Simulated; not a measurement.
# What other settings do to the phonons of TiSeS monolayer, Janus, part 2 of 2

Aim: a phonon run on TiSeS monolayer, Janus at the usual settings, then tests of other inputs against it.

DFT LDA, scalar-relativistic, plane waves, PAW.

So far, highest frequency on the path or at a solved wavevector (cm⁻¹): step 3 (the dispersion) 377.

## Step 6: Test: Fermi-Dirac smearing 0.025 eV

The change under test: Fermi-Dirac smearing 0.025 eV. Smearing changes how the states near the Fermi level or the gap screen a displacement. Against the base run the input also has a 2×2×1 q mesh.

Contents of input.yaml:

```yaml
crystal:
  lattice:
    - [3.3719743376, 0.0, 0.0]
    - [-1.6859871688, 2.9202154373, 0.0]
    - [0.0, 0.0, 30.0]
  atoms:
    - { symbol: Ti, position: [0.0, 0.0, 0.3353054908] }
    - { symbol: S, position: [0.3333333333, 0.6666666667, 0.3799585079] }
    - { symbol: Se, position: [0.6666666667, 0.3333333333, 0.281402668] }
  periodic: [true, true, false]
kpoints:
  mp_grid: { grid: [18, 18, 1] }
hamiltonian:
  xc: lda
scf:
  occupations: { method: fermi_dirac, width: 0.025 }
output:
  eigenvalues: true
phonons:
  method: dfpt
  qmesh: [2, 2, 1]
  temperatures: { t_max: 1000, t_step: 50 }
  qpath:
    path:
      - [0.0, 0.0, 0.0]
      - [0.5, 0.0, 0.0]
      - [0.33333333, 0.33333333, 0.0]
      - [0.0, 0.0, 0.0]
    npoints: 10
```

The run is started by

```bash
$ dft run input.yaml --threads 8 --pin off --max-ram 14336MiB --backend cpu --events-out ev --progress --plain --runs-dir out
```

Numbers of over 12 decimals in the logs are rounded to 6 here.

What it wrote:

```text
Engine: dft, aarch64-unknown-linux-gnu
Pseudopotentials: kind: paw
Pseudopotential: Ti, paw, valence charge 12, recommended cutoff 420 eV (normal), Ti.paw
Pseudopotential: S, paw, valence charge 6, recommended cutoff 420 eV (normal), S.paw
Pseudopotential: Se, paw, valence charge 16, recommended cutoff 420 eV (normal), Se.paw
Functional definition: SPW92
  exchange = slater_x
  correlation = pw_c
Crystal: 3 atoms, lattice volume = 295.407 Å³
Basis set: ecut = 420 eV, 5825 PW (Γ), exchange–correlation on 48×48×432 points (8 copies of the dense FFT grid, shifted against one another)
Bands: 21, of which v1, the nominal top of the filled ones, is band 17 counted from 1 (16 counted from 0)
Symmetry: 6 space group operations
k-points: 37 of 324 (time reversal used)
Non-local potential: Ti, projectors of the file, l = 0: 3, l = 1: 2, l = 2: 3, l = 3: 1
Non-local potential: S, projectors of the file, l = 0: 2, l = 1: 2, l = 2: 2
Non-local potential: Se, projectors of the file, l = 0: 2, l = 1: 2, l = 2: 3, l = 3: 1
PAW form: soft (Blöchl's): semilocal exchange-correlation on the pseudo side does not see the compensation charge
PAW frozen core: Ti, regenerated for the run's functional, and the local potential with it (the file was generated under x = pbe(κ = 0.804, μ = 0.219515), c = pbe(β = 0.066725))
PAW frozen core: S, regenerated for the run's functional, and the local potential with it (the file was generated under x = pbe(κ = 0.804, μ = 0.219515), c = pbe(β = 0.066725))
PAW frozen core: Se, regenerated for the run's functional, and the local potential with it (the file was generated under x = pbe(κ = 0.804, μ = 0.219515), c = pbe(β = 0.066725))
PAW one-centre angular grid: Ti, 590 points (default); XC on 64 Gauss nodes
PAW one-centre angular grid: S, 110 points (default); XC on 64 Gauss nodes
PAW one-centre angular grid: Se, 590 points (default); XC on 64 Gauss nodes
Initial density: superposition of atomic densities (neutral atoms: chi_scale 0, normalization atom), corrected by the library's trained network
Initial wavefunctions: pseudopotential atomic-orbital guess
Functional: x = slater, c = lda
SCF iter   1: F=—  HF=-8706.757464 eV  |F-HF|=—  |Δ(HF+E_count)|=         —  Δρ=3.94e-3  dr2=3.03e-1  ethr=1.77e-3  ⟨swp⟩=13.1  Hψ=5704  notcnv=0
preconditioner: auto → LDOS  [metal: Δε(μ)=0.053 eV  Ē_g=7.064 eV  σ=0.025 eV  W_gap=0.48  n_scr=18 (ndim 8)  ℏωp=8.6 eV  f_vac=0.775  D(μ)=0.90/eV (n_scr^D=6)  β→1.0]
SCF iter   2: F=—  HF=-8706.763034 eV  |F-HF|=—  |Δ(HF+E_count)|=   5.57e-3  Δρ=3.60e-3  dr2=4.05e-1  ethr=8.90e-4  ⟨swp⟩=3.5  Hψ=1468  notcnv=0
SCF iter   3: F=—  HF=-8706.732585 eV  |F-HF|=—  |Δ(HF+E_count)|=   3.04e-2  Δρ=1.48e-3  dr2=2.01e-2  ethr=8.90e-4  ⟨swp⟩=2.4  Hψ=1087  notcnv=0
SCF iter   4: F=—  HF=-8706.730331 eV  |F-HF|=—  |Δ(HF+E_count)|=   2.25e-3  Δρ=2.65e-4  dr2=1.05e-4  ethr=5.92e-5  ⟨swp⟩=2.9  Hψ=1528  notcnv=0
SCF iter   5: F=—  HF=-8706.730447 eV  |F-HF|=—  |Δ(HF+E_count)|=   1.16e-4  Δρ=8.47e-5  dr2=5.47e-5  ethr=3.10e-7  ⟨swp⟩=3.6  Hψ=1801  notcnv=0
SCF iter   6: F=—  HF=-8706.730443 eV  |F-HF|=—  |Δ(HF+E_count)|=   4.27e-6  Δρ=2.29e-5  dr2=1.80e-6  ethr=1.61e-7  ⟨swp⟩=2.6  Hψ=1130  notcnv=0
SCF iter   7: F=—  HF=-8706.730441 eV  |F-HF|=—  |Δ(HF+E_count)|=   1.33e-6  Δρ=1.31e-5  dr2=7.69e-7  ethr=5.29e-9  ⟨swp⟩=3.3  Hψ=1602  notcnv=0
SCF iter   8: F=—  HF=-8706.730441 eV  |F-HF|=—  |Δ(HF+E_count)|=   1.34e-8  Δρ=4.45e-6  dr2=1.10e-7  ethr=2.26e-9  ⟨swp⟩=2.8  Hψ=1195  notcnv=0
SCF iter   9: F=—  HF=-8706.730441 eV  |F-HF|=—  |Δ(HF+E_count)|=   2.48e-8  Δρ=9.98e-7  dr2=4.94e-9  ethr=3.24e-10  ⟨swp⟩=2.3  Hψ=1152  notcnv=0
SCF iter  10: F=—  HF=-8706.730441 eV  |F-HF|=—  |Δ(HF+E_count)|=   6.51e-9  Δρ=2.89e-7  dr2=4.51e-10  ethr=1.45e-11  ⟨swp⟩=3.4  Hψ=1573  notcnv=0
SCF iter  11: F=-8706.730441 eV  HF=-8706.730441 eV  |F-HF|=1.46e-9  |Δ(HF+E_count)|=   1.73e-9  Δρ=5.35e-8  dr2=6.05e-12  ethr=1.00e-12  ⟨swp⟩=9.9  Hψ=6212  notcnv=0
SCF 1 converged in 11 iterations: F = -8706.730441 eV  dr2 = 6.05e-12
[...]
phonons: the bands overlap, so this run is a metal and interpolates without the dipole-dipole term. If the crystal is really an insulator or semiconductor, its LO-TO splitting is missing
NSCF: frozen V_eff on 37 k-points
WARN: eigensolver did not converge in 37 slots of this pass, the one above among them; of largest residual over every band (k=6): 1 band(s) unlocked (lowest unlocked band 20, counted from 0; max residual 1.70e-1 eV among the unlocked bands, 1.70e-1 eV over every band); of lowest unlocked band (k=0): band 20
NSCF: frozen V_eff on 91 k-points
DFPT response loops at q = (0, 0, 0) (fractional): preconditioner auto → none (partly filled bands, converged f_vac=0.774); β = 0.50; Broyden in place of MSR1
NSCF: frozen V_eff on 182 k-points
DFPT response loops at q = (0, -0.5, 0) (fractional): mixed as the last ones told, above
```

Wall time 69 s (8 threads of Arm Neoverse V2, shared host); peak memory 1.9 GiB.

The run was cut off at the time limit after its SCF cycle had converged; no result of it is taken.

The program's message: “Warning: RAYON”

## Step 7: Outcome

* highest optical mode at the zone centre (no LO-TO term), base: 377 cm⁻¹
* lowest optical zone-centre mode, base: 135 cm⁻¹

With a supercell key the run was refused at the start: a supercell asked of linear response. With a typed displacement of 0.08 Å the run was stopped at its time limit after 99 s, which says nothing on the setting. With Fermi-Dirac smearing 0.025 eV the run was stopped at its time limit after 69 s, which says nothing on the setting. The base run itself has imaginary modes: it ran to its end, but the structure is not a minimum. With no gap, or one that is small against the smearing, the frequencies hang on the k mesh and the smearing, most of all near Kohn anomalies. In a sheet or slab the interpolated bending branch near Γ is rough, since the rotational sum rule isn't imposed. A semilocal functional can close a gap that the real compound would have, so the metallic treatment may be an artefact of the level. A phonon run warned that its eigensolver left some bands unconverged in a pass. The starting cell was built on a prototype and not taken from a measurement. These are harmonic frequencies at zero temperature: anharmonic shifts, linewidths and thermal expansion are left out.

[Logs are printed without paths, hosts, clocks, repeated set-up lines and the standing remarks that a program may print on its own settings, such as how far it seeks lower states.]

[Hosts, paths, dates, database ids (printed as entryN), source tags and the programs' standing remarks are cut or masked in the printed files.]
